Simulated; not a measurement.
## Sc(0001) / 1 layer Zr(0001) / Sc(0001): conductance against the span of the transmission's k-mesh

A convergence study of Sc(0001) / 1 layer Zr(0001) / Sc(0001) over the span of the transmission's k-mesh.

Method: plane-wave DFT, PBE, PAW files; ballistic transport by layer matching (Landauer), zero bias.

## 1. The structure

The cell holds 10 atoms: 9 Sc and 1 Zr. Its edges and angles: a = 3.309 Å, b = 3.309 Å, c = 26.161 Å, α = 90.0°, β = 90.0°, γ = 120.0°. It derives from Sc and Zr. Regions: lead, 9 atoms (9 Sc); films, 1 atom (1 Zr). The structure is stacked along c, and the current runs across the ab planes.

## 2. Rung 1

This rung of a ladder sets the span of the transmission's k-mesh to 10 Å, coarser than advised. Energies from -0.27 to 0.27 eV in steps of 0.036 eV cover the slope of the Fermi function at 300 K, so the program can form a conductance.

The input, input.yaml:

```yaml
crystal:
  lattice:
    - [3.3088, 0.0, 0.0]
    - [-1.6544, 2.865504856, 0.0]
    - [0.0, 0.0, 26.1614203035]
  atoms:
    - { symbol: Sc, position: [0.3333333333, 0.6666666667, 0.0503413035] }
    - { symbol: Sc, position: [0.6666666667, 0.3333333333, 0.1510239106] }
    - { symbol: Sc, position: [0.3333333333, 0.6666666667, 0.2517065176] }
    - { symbol: Sc, position: [0.6666666667, 0.3333333333, 0.3523891246] }
    - { symbol: Zr, position: [0.3333333333, 0.6666666667, 0.4496586965] }
    - { symbol: Sc, position: [0.6666666667, 0.3333333333, 0.5469282683] }
    - { symbol: Sc, position: [0.3333333333, 0.6666666667, 0.6476108754] }
    - { symbol: Sc, position: [0.6666666667, 0.3333333333, 0.7482934824] }
    - { symbol: Sc, position: [0.3333333333, 0.6666666667, 0.8489760894] }
    - { symbol: Sc, position: [0.6666666667, 0.3333333333, 0.9496586965] }
kpoints:
  mp_grid: { grid: [11, 11, 2] }
hamiltonian:
  xc: pbe
scf:
  occupations: { method: fermi_dirac, width: 0.1 }
output:
  transmission: { leads: [[0, 2]], kmesh: [4, 4], e_range: [-0.27, 0.27], de: 0.036 }
```

Run with:

```sh
dft run input.yaml --threads 4 --pin off --max-ram 8192MiB --backend cpu --events-out ev --progress --plain --runs-dir out
```

Numbers of over 12 decimals in the logs are rounded to 6 here.

Log:

```text
Engine: dft, aarch64-unknown-linux-gnu
Pseudopotentials: kind: paw
Pseudopotential: Sc, paw, valence charge 11, recommended cutoff 420 eV (normal), Sc.paw
Pseudopotential: Zr, paw, valence charge 12, recommended cutoff 420 eV (normal), Zr.paw
Functional definition: PBE
  parameter kappa = 0.804
  parameter beta = 0.066725
  exchange = pbe_x(kappa = kappa, mu = beta*pi^2/3)
  correlation = pbe_c(beta = beta)
Crystal: 10 atoms, lattice volume = 248.046 Å³
Basis set: ecut = 420 eV, 4935 PW (Γ)
Bands: 67, of which v1, the nominal top of the filled ones, is band 56 counted from 1 (55 counted from 0)
Symmetry: 12 space group operations
Space group: P-6m2 (ITA 187), of the structure as read, at distance tolerance 6.3e-5 Å
k-points: 32 of 242 (time reversal used)
Non-local potential: Sc, projectors of the file, l = 0: 3, l = 1: 2, l = 2: 3, l = 3: 1
Non-local potential: Zr, projectors of the file, l = 0: 3, l = 1: 2, l = 2: 2, l = 3: 2
PAW form: soft (Blöchl's): semilocal exchange-correlation on the pseudo side does not see the compensation charge
PAW one-centre angular grid: Sc, 590 points (default); XC on 64 Gauss nodes
PAW one-centre angular grid: Zr, 590 points (default); XC on 64 Gauss nodes
Initial density: superposition of atomic densities (neutral atoms: chi_scale 0, normalization atom), corrected by the library's trained network
Initial wavefunctions: pseudopotential atomic-orbital guess
Functional: x = pbe(κ = 0.804, μ = 0.219515), c = pbe(β = 0.066725)
SCF iter   1: F=—  HF=-23406.538271 eV  |F-HF|=—  |Δ(HF+E_count)|=         —  Δρ=1.01e-2  dr2=1.86e1  ethr=1.77e-3  ⟨swp⟩=6.8  Hψ=9488  notcnv=0
preconditioner: auto → Kerker (q_TF=auto, 2.386 Å⁻¹)  [metal: Δε(μ)=0.022 eV  Ē_g=2.144 eV  σ=0.100 eV  W_gap=0.06  n_scr=60 (ndim 8)  ℏωp=13.1 eV  f_vac=0.000  D(μ)=18.73/eV (n_scr^D=180)]
SCF iter   2: F=—  HF=-23406.427764 eV  |F-HF|=—  |Δ(HF+E_count)|=   1.11e-1  Δρ=3.49e-3  dr2=2.15e0  ethr=1.77e-3  ⟨swp⟩=1.2  Hψ=2504  notcnv=0
SCF iter   3: F=—  HF=-23406.414169 eV  |F-HF|=—  |Δ(HF+E_count)|=   1.36e-2  Δρ=8.48e-4  dr2=8.75e-3  ethr=1.77e-3  ⟨swp⟩=1.0  Hψ=2144  notcnv=0
SCF iter   4: F=—  HF=-23406.414312 eV  |F-HF|=—  |Δ(HF+E_count)|=   1.43e-4  Δρ=3.24e-4  dr2=8.88e-3  ethr=7.88e-6  ⟨swp⟩=1.5  Hψ=2585  notcnv=0
SCF iter   5: F=—  HF=-23406.414249 eV  |F-HF|=—  |Δ(HF+E_count)|=   6.36e-5  Δρ=1.27e-4  dr2=1.42e-3  ethr=7.88e-6  ⟨swp⟩=1.1  Hψ=2225  notcnv=0
SCF iter   6: F=—  HF=-23406.414236 eV  |F-HF|=—  |Δ(HF+E_count)|=   1.27e-5  Δρ=2.69e-5  dr2=2.49e-5  ethr=1.28e-6  ⟨swp⟩=1.0  Hψ=2145  notcnv=0
SCF iter   7: F=—  HF=-23406.414041 eV  |F-HF|=—  |Δ(HF+E_count)|=   1.95e-4  Δρ=6.04e-6  dr2=4.87e-7  ethr=2.25e-8  ⟨swp⟩=1.8  Hψ=2376  notcnv=0
SCF iter   8: F=-23406.414041 eV  HF=-23406.414041 eV  |F-HF|=4.11e-8  |Δ(HF+E_count)|=   1.02e-8  Δρ=1.56e-6  dr2=4.57e-8  ethr=9.01e-11  ⟨swp⟩=6.5  Hψ=5318  notcnv=0
SCF 1 converged in 8 iterations: F = -23406.414041 eV  dr2 = 4.57e-8
  greatest PAW one-centre occupation: 0.998 electrons in one spin orbital (limit 2), on the Sc atom at site 5 (counted from 0), in its partial waves of l = 0
transmission: 19 of 156 steps passed
transmission: 35 of 156 steps passed
[...]
transmission: 156 of 156 steps passed
SCF converged after 8 iterations
Free energy (F): -23406.414041 eV
Harris-Foulkes:  -23406.414041 eV  (|F-HF|=4.11e-8)
Internal energy: -23405.793436 eV  (E = F + TS)
E sigma→0 (E₀):  -23406.103739 eV
Entropy (-TS):   -0.620606 eV (-62.061 meV/atom)
Fermi energy:    9.551041 eV
--- Per-component energies (eV) ---
  E_band       = -1639.912167
  E_kinetic    = 2672.608822
  E_local      = -8364.564696  (includes V_loc(G=0)·N_el)
  E_nonlocal   = 828.868090
  E_hartree    = 2847.696124
  E_xc         = -1096.739031
  E_vxc        = -1348.012839  (∫ρ·V_xc dr)
  E_paw        = -11552.994670  (= ΣΔE_a)
  E_vpaw       = -1124.201139  (= ΣTr[D̂ρ^β])
  E_aug_tail   = 0.000120  (compensation charges beyond the density's cutoff)
  E_ewald      = -8740.668195
  E_smearing   = -0.620606  (= −TS)
  E_closure    = 0.000000  (closes the sum)
  Σ components = -23406.414041   (vs F -23406.414041, Δ=0.00e0)
--- Band table (eV; the first three rows and the last of 32) ---
  k-point 0: bands = [... 52 lower, 10.1304, 10.1399, 10.4034, 10.6282, 10.6304, 10.6304, 10.7220, 10.9644, ... 7 higher]
  k-point 1: bands = [... 52 lower, 10.0194, 10.2807, 10.3620, 10.5392, 10.6304, 10.6304, 10.8839, 10.9240, ... 7 higher]
  k-point 2: bands = [... 52 lower, 10.0086, 10.0312, 10.1812, 10.4137, 10.5810, 10.6013, 10.7893, 10.8389, ... 7 higher]
  k-point 31: bands = [... 52 lower, 9.0890, 9.1063, 9.2040, 9.2620, 9.2843, 9.3124, 9.5056, 9.6017, ... 7 higher]
--- Transmission ---
  basis      : 85 plane waves across, 39 finite elements along
  points     : 4, standing for a mesh of 4 x 4
  filling    : by the input's occupations and mesh, since the crystals that have channels conduct as metals do. If one of these is a semiconductor, that mesh has misplaced its level
  energies   : 16 from -0.270000 to 0.270000 eV about the Fermi level, 0.036000 eV apart; the leads are filled to 0.000000 eV, and channels, transmission and decay are at 0.018000 eV
  crystal 0  : Sc2, at the sites [0, 2], period 5.2680 Å, over 23.71 Å; its Hamiltonian steps by up to 4.0 meV
    offset         : up to 0.0000 Å between an atom of the period and one for which it stands
    filled         : 43.2 meV over the level at which it is neutral
    channels       : 1.500000e0 a spin
    conductance    : 1.1720e15 S/m² at 300 K; may be off by some 0.0 % by where its bands' edges are placed, 19.6 % from the k-mesh, 3.6 % from the distance to neutral
    slowest decay  : 0.2967 /Å at (0.0000, 0.0000)
  junction   : crystal 0 to crystal 0, -0.70 to 20.20 Å
    transmission   : 1.009679e0 a spin
    conductance    : 7.8014e14 S/m² at 300 K (7.0748e14 on every other point, 7.7637e14 on every other energy)
    error estimate : 0.5 % from the energy spacing and 0.9 % from band edges of the leads and from resonances (wavevectors taken as independent; lower de), 18.1 % from the k-mesh, 2.5 % from the steps of its leads' Hamiltonians or their offsets (lay more layers), 5.3 % from the distance to neutral
    resistance     : 4.2769e-4 Ω µm² beyond half of each lead's own
```

It took 15 s on 4 threads of Arm Neoverse V2, shared host; peak memory 0.84 GiB.

The run finished; it serves as a test, and its numbers are not taken as the result.

## 3. Rung 2

This rung of a ladder sets the span of the transmission's k-mesh to 20 Å, coarser than advised.

input.yaml: that of step 2 with these lines changed.

```diff
@@ -23,2 +23,2 @@
 output:
-  transmission: { leads: [[0, 2]], kmesh: [4, 4], e_range: [-0.27, 0.27], de: 0.036 }
+  transmission: { leads: [[0, 2]], kmesh: [8, 8], e_range: [-0.27, 0.27], de: 0.036 }
```

Log:

```text
[...]
Crystal: 10 atoms, lattice volume = 248.046 Å³
Basis set: ecut = 420 eV, 4935 PW (Γ)
Bands: 67, of which v1, the nominal top of the filled ones, is band 56 counted from 1 (55 counted from 0)
Symmetry: 12 space group operations
[...]
k-points: 32 of 242 (time reversal used)
[...]
SCF iter   1: F=—  HF=-23406.538271 eV  |F-HF|=—  |Δ(HF+E_count)|=         —  Δρ=1.01e-2  dr2=1.86e1  ethr=1.77e-3  ⟨swp⟩=6.8  Hψ=9488  notcnv=0
[...]
SCF iter   8: F=-23406.414041 eV  HF=-23406.414041 eV  |F-HF|=4.11e-8  |Δ(HF+E_count)|=   1.02e-8  Δρ=1.56e-6  dr2=4.57e-8  ethr=9.01e-11  ⟨swp⟩=6.5  Hψ=5318  notcnv=0
SCF 1 converged in 8 iterations: F = -23406.414041 eV  dr2 = 4.57e-8
[...]
transmission: 39 of 390 steps passed
transmission: 78 of 390 steps passed
[...]
transmission: 390 of 390 steps passed
SCF converged after 8 iterations
Free energy (F): -23406.414041 eV
[...]
Internal energy: -23405.793436 eV  (E = F + TS)
E sigma→0 (E₀):  -23406.103739 eV
Entropy (-TS):   -0.620606 eV (-62.061 meV/atom)
Fermi energy:    9.551041 eV
[...]
--- Band table (eV; the first three rows and the last of 32) ---
  k-point 0: bands = [... 52 lower, 10.1304, 10.1399, 10.4034, 10.6282, 10.6304, 10.6304, 10.7220, 10.9644, ... 7 higher]
  k-point 1: bands = [... 52 lower, 10.0194, 10.2807, 10.3620, 10.5392, 10.6304, 10.6304, 10.8839, 10.9240, ... 7 higher]
  k-point 2: bands = [... 52 lower, 10.0086, 10.0312, 10.1812, 10.4137, 10.5810, 10.6013, 10.7893, 10.8389, ... 7 higher]
  k-point 31: bands = [... 52 lower, 9.0890, 9.1063, 9.2040, 9.2620, 9.2843, 9.3124, 9.5056, 9.6017, ... 7 higher]
--- Transmission ---
  basis      : 85 plane waves across, 39 finite elements along
  points     : 10, standing for a mesh of 8 x 8
[...]
filled         : 8.3 meV under the level at which it is neutral
    channels       : 1.406250e0 a spin
[...]
slowest decay  : 0.2106 /Å at (0.1250, 0.0000)
  junction   : crystal 0 to crystal 0, -0.70 to 20.20 Å
    transmission   : 1.054190e0 a spin
[...]
resistance     : 3.2599e-4 Ω µm² beyond half of each lead's own
```

Run time: 21 s. Hardware: 4 threads; peak memory 0.85 GiB; 75 s of CPU time.

The run finished; it serves as a test, and its numbers are not taken as the result.

## 4. Rung 3

This rung of a ladder sets the span of the transmission's k-mesh to 35 Å.

input.yaml: that of step 3 with these lines changed.

```diff
@@ -23,2 +23,6 @@
 output:
-  transmission: { leads: [[0, 2]], kmesh: [8, 8], e_range: [-0.27, 0.27], de: 0.036 }
+  transmission:
+    leads: [[0, 2]]
+    kmesh: [14, 14]
+    e_range: [-0.27, 0.27]
+    de: 0.036
```

Log:

```text
[...]
Crystal: 10 atoms, lattice volume = 248.046 Å³
Basis set: ecut = 420 eV, 4935 PW (Γ)
Bands: 67, of which v1, the nominal top of the filled ones, is band 56 counted from 1 (55 counted from 0)
Symmetry: 12 space group operations
[...]
k-points: 32 of 242 (time reversal used)
[...]
SCF iter   1: F=—  HF=-23406.538271 eV  |F-HF|=—  |Δ(HF+E_count)|=         —  Δρ=1.01e-2  dr2=1.86e1  ethr=1.77e-3  ⟨swp⟩=6.8  Hψ=9488  notcnv=0
[...]
SCF iter   8: F=-23406.414041 eV  HF=-23406.414041 eV  |F-HF|=4.11e-8  |Δ(HF+E_count)|=   1.02e-8  Δρ=1.56e-6  dr2=4.57e-8  ethr=9.01e-11  ⟨swp⟩=6.5  Hψ=5318  notcnv=0
SCF 1 converged in 8 iterations: F = -23406.414041 eV  dr2 = 4.57e-8
[...]
transmission: 97 of 936 steps passed
transmission: 191 of 936 steps passed
[...]
transmission: 936 of 936 steps passed
SCF converged after 8 iterations
Free energy (F): -23406.414041 eV
[...]
Internal energy: -23405.793436 eV  (E = F + TS)
E sigma→0 (E₀):  -23406.103739 eV
Entropy (-TS):   -0.620606 eV (-62.061 meV/atom)
Fermi energy:    9.551041 eV
[...]
--- Band table (eV; the first three rows and the last of 32) ---
  k-point 0: bands = [... 52 lower, 10.1304, 10.1399, 10.4034, 10.6282, 10.6304, 10.6304, 10.7220, 10.9644, ... 7 higher]
  k-point 1: bands = [... 52 lower, 10.0194, 10.2807, 10.3620, 10.5392, 10.6304, 10.6304, 10.8839, 10.9240, ... 7 higher]
  k-point 2: bands = [... 52 lower, 10.0086, 10.0312, 10.1812, 10.4137, 10.5810, 10.6013, 10.7893, 10.8389, ... 7 higher]
  k-point 31: bands = [... 52 lower, 9.0890, 9.1063, 9.2040, 9.2620, 9.2843, 9.3124, 9.5056, 9.6017, ... 7 higher]
--- Transmission ---
  basis      : 85 plane waves across, 39 finite elements along
  points     : 24, standing for a mesh of 14 x 14
[...]
filled         : 0.8 meV under the level at which it is neutral
    channels       : 1.469388e0 a spin
[...]
slowest decay  : 0.1785 /Å at (0.1429, 0.0000)
  junction   : crystal 0 to crystal 0, -0.70 to 20.20 Å
    transmission   : 1.022162e0 a spin
[...]
resistance     : 3.4602e-4 Ω µm² beyond half of each lead's own
```

It took 39 s on 4 threads; peak memory 0.84 GiB; 2.2 min of CPU time.

Numbers from this step:

| Property | Result |
| --- | --- |
| free energy | -23406.4140 eV |
| energy at zero smearing | -23406.1037 eV |
| Fermi energy | 9.551 eV |
| cell area | 9.481 Å² |
| step of the lead's potential | 4 meV |
| ballistic conductance of the lead | 1.16e15 S/m² |
| estimated errors of the lead's conductance | 0.1, 5.6, 0 % (band edges, k-mesh, distance from neutral) |
| lead conductance per cell | 1.414 G₀ |
| conductance of the junction | 8.26e14 S/m² |
| junction conductance per cell | 1.011 G₀ |
| estimated errors of the junction's conductance | 0.8, 0.4, 8, 2.1, 0 % (energy step, band edges, k-mesh, leads' steps, distance from neutral) |
| area resistance that the stack adds (contact term taken off, spin by spin) | 0.3460 fΩ m² |

Per spin. Table of transmission, zone mean by energy, zero at the Fermi level:

```
energy (eV)  transmission, zone mean
     -0.270                    0.551
     -0.234                    0.710
     -0.198                    0.785
     -0.162                    0.855
     -0.126                    0.894
     -0.090                    0.930
     -0.054                    0.983
     -0.018                     1.08
      0.018                     1.02
      0.054                     1.03
      0.090                    0.957
      0.126                    0.914
      0.162                    0.661
      0.198                    0.391
      0.234                    0.348
      0.270                    0.372
```

The lead's potential steps by 4 meV from period to period, small in itself. The program estimates the junction's conductance to 8 % from the k-mesh, 0 % from the leads' distance from neutral and 2.1 % from their steps.

## 5. Rung 4

This rung of a ladder sets the span of the transmission's k-mesh to 60 Å.

input.yaml: that of step 4 with these lines changed.

```diff
@@ -25,3 +25,3 @@
     leads: [[0, 2]]
-    kmesh: [14, 14]
+    kmesh: [22, 22]
     e_range: [-0.27, 0.27]
```

Log:

```text
[...]
Crystal: 10 atoms, lattice volume = 248.046 Å³
Basis set: ecut = 420 eV, 4935 PW (Γ)
Bands: 67, of which v1, the nominal top of the filled ones, is band 56 counted from 1 (55 counted from 0)
Symmetry: 12 space group operations
[...]
k-points: 32 of 242 (time reversal used)
[...]
--- Transmission ---
  basis      : 85 plane waves across, 39 finite elements along
  points     : 52, standing for a mesh of 22 x 22
[...]
filled         : 1.8 meV under the level at which it is neutral
    channels       : 1.425620e0 a spin
[...]
slowest decay  : 0.0580 /Å at (0.3182, 0.3182)
  junction   : crystal 0 to crystal 0, -0.70 to 20.20 Å
    transmission   : 1.063514e0 a spin
[...]
resistance     : 3.2378e-4 Ω µm² beyond half of each lead's own
[key lines of the parts left out:]
SCF converged after 8 iterations
Free energy (F): -23406.414041 eV
Fermi energy:    9.551041 eV
```

Wall time 67 s (4 threads); peak memory 0.84 GiB.

This step gave:

```yaml
ballistic_conductance_of_the_lead: 1.15e15 S/m²
estimated_errors_of_the_lead_s_conductance: 0, 3.7, 0 % (band edges, k-mesh, distance from neutral)
lead_conductance_per_cell: 1.410 G₀
conductance_of_the_junction: 8.40e14 S/m²
junction_conductance_per_cell: 1.027 G₀
estimated_errors_of_the_junction_s_conductance: 0.7, 0.6, 3.3, 1.7, 0.1 % (energy step, band edges, k-mesh, leads' steps, distance from neutral)
area_resistance_that_the_stack_adds_contact_term_taken_off_spin_by_spin: 0.3238 fΩ m²
```

Per spin. Transmission, zone mean against energy, zero at the Fermi level:

```
energy (eV)  transmission, zone mean
     -0.270                    0.566
     -0.234                    0.680
     -0.198                    0.765
     -0.162                    0.823
     -0.126                    0.887
     -0.090                    0.947
     -0.054                    0.989
     -0.018                     1.03
      0.018                     1.06
      0.054                     1.04
      0.090                    0.983
      0.126                    0.899
      0.162                    0.649
      0.198                    0.481
      0.234                    0.383
      0.270                    0.369
```

The conductance of the junction is 8.4e14 S/m², 1.6 % over the 8.3e14 S/m² of the last finished run, within the error estimates, leads' steps apart, of 8 and 3.3 %.

(Part 1 of 2 ends here.)

[Logs are printed without paths, hosts, clocks, repeated set-up lines and the standing remarks that a program may print on its own settings, such as how far it seeks lower states.]

[Hosts, paths, dates, database ids (printed as entryN), source tags and the programs' standing remarks are cut or masked in the printed files.]
